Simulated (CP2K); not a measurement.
Two runs for the C K edge of pyridazine. Run A: CP2K XAS_TDP, all-electron GAPW, PBEh(45%), aug-cc-pVDZ, TDA, no relativity. Run B differs in one setting.

First lines with a strength over 0.0015. A:

```csv
atom,energy (eV),states,"strength, one atom"
"C1 (bonded to 2 C and H), 2 alike",281.13,1,0.0521
,284.73,1,0.0124
,286.25,1,0.0026
,286.55,1,0.0050
,286.68,1,0.0031
"C3 (bonded to C, N and H), 2 alike",281.68,1,0.0550
,285.29,1,0.0116
,286.26,1,0.0034
,286.99,1,0.0042
,287.05,1,0.0032
```

B:

```csv
atom,energy (eV),states,"strength, one atom"
"C1 (bonded to 2 C and H), 2 alike",275.51,1,0.0373
,276.65,1,0.0026
,278.24,1,0.0057
,279.86,1,0.0042
,279.94,1,0.0019
"C3 (bonded to C, N and H), 2 alike",276.13,1,0.0352
,276.50,1,0.0074
,278.67,1,0.0039
,279.33,1,0.0030
,280.23,2,0.0052
```

Question: Which was it: the basis, scalar relativity switched on, the functional, GW2X switched on?

The functional (functional from PBEh(45%) to PBE0; the lines alone don't name the new value). A functional moves all lines by electronvolts and changes their spacings and strengths. Against PBEh(45%) in aug-cc-pVDZ, the leading lines move by -5.62 eV (C1, to 275.51) and -5.55 eV (C3, to 276.13); the strength of C1's goes from 0.0521 to 0.0373. The next line of C1 over the strength cut lies 1.14 eV higher, against 3.60.

Run times and hardware (CP2K, core-level spectrum, C4H4N2, 10 atoms, basis aug-cc-pVDZ), all on 4 threads of Arm Neoverse V1, shared host:

| level | wall time |
| --- | --- |
| PBEh(45%), all-electron | 50 s |
| PBE0, all-electron | 49 s |

[Banner, clock and machine lines of the logs are left out without a mark of their own.]

[Logs are printed without paths, hosts, clocks, repeated set-up lines and the standing remarks that a program may print on its own settings, such as how far it seeks lower states.]

[Hosts, paths, dates, database ids (printed as entryN), source tags and the programs' standing remarks are cut or masked in the printed files.]
